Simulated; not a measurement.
## SiGeO4 (built on the sites of a database entry of SiO2), mode at Γ of 124.4i cm⁻¹, pattern of space group no. 8: energy from the parent against largest atomic shift, fitted and tested on a withheld row

System: SiGeO4 (built on the sites of a database entry of SiO2), mode at Γ of 124.4i cm⁻¹, pattern of space group no. 8, 1 Si, 1 Ge and 4 O in the cell. Cell as run: a = 5.428, b = 5.428, c = 5.428 Å, angles 60.0, 60.0, 60.0°, 6 atoms. From the study “What SiGeO4 (built on the sites of a database entry of SiO2) distorts into”.

Method: DFT PBEsol, scalar-relativistic, plane waves, PseudoDojo norm-conserving pseudopotentials. Settings shared by all rows: cutoff 1142.88 eV. Each path keeps the symmetry of its pattern, so a lower phase may lie along a pattern not tried. The starting cell was built on a prototype and not taken from a measurement, so the phase need not exist.

Computed values, one withheld:

```
largest atomic shift (Å)  energy from the parent (meV/atom)
                       0                               0.00
                    0.04                              -0.32
                    0.08                              -1.25
                    0.14                                  ?
                    0.22                              -7.20
                    0.32                              -9.54
                    0.45                              -0.12
                     0.6                              43.77
```

**Question.** What energy from the parent should the row at largest atomic shift = 0.14 Å hold? Fit a suitable law to the other rows.

**Law.** Measured from the parent, where it is zero, the energy is expanded in even powers of the amplitude, as for a mode whose two signs are alike. In symbols, E = c2 u² + c4 u⁴ + c6 u⁶, with energy from the parent in meV/atom.

**Fit.** Least squares on 6 rows gives c2 = -200.504, c4 = 1106.53 and c6 = -588.481.

```csv
largest atomic shift (Å),computed,fit,computed − fit
0.04,-0.32,-0.318,-0.002
0.08,-1.25,-1.238,-0.012
0.22,-7.20,-7.179,-0.021
0.32,-9.54,-9.561,0.021
0.45,-0.12,-0.114,-0.006
0.6,43.77,43.769,0.001
```

The quadratic term is negative, so the parent is unstable along this mode; the fit's minimum lies at u = 0.314 Å, 9.58 meV/atom down.

**Prediction.** At largest atomic shift = 0.14 Å the law predicts -3.509 meV/atom. The computed value is -3.53 meV/atom, 0.021 below the prediction. The row lies between fitted rows, so this is an interpolation. The miss is 1.6 times the rms residual of the fit, 0.013.

Wall times in the study that this comes from, which may hold more runs than are used here (PBEsol, SiGeO4, 6 atoms, cutoff 1142.9 eV), all on 8 threads of AMD EPYC 9R45 (Zen 5), shared host:

| run | k-mesh | q-mesh | runs | wall time |
| --- | --- | --- | --- | --- |
| SCF | 4×4×4 | – | 25 | 0.6 to 1.6 s each |
| cell relaxation | 6×6×6 | – | 3 | 6.3 to 14 s each |
| cell relaxation | 4×4×4 | – | 4 | 1.4 to 11 s each |
| DFPT phonons and Raman tensors | 4×4×4 | – | 1 | 72 s |
| DFPT phonons | 4×4×4 | 2×2×2 | 1 | 38 s |
| DFPT phonons and Raman tensors | 6×6×6 | – | 2 | 2.8 to 3.3 min each |

[Logs are printed without paths, hosts, clocks, repeated set-up lines and the standing remarks that a program may print on its own settings, such as how far it seeks lower states.]

[Hosts, paths, dates, database ids (printed as entryN), source tags and the programs' standing remarks are cut or masked in the printed files.]
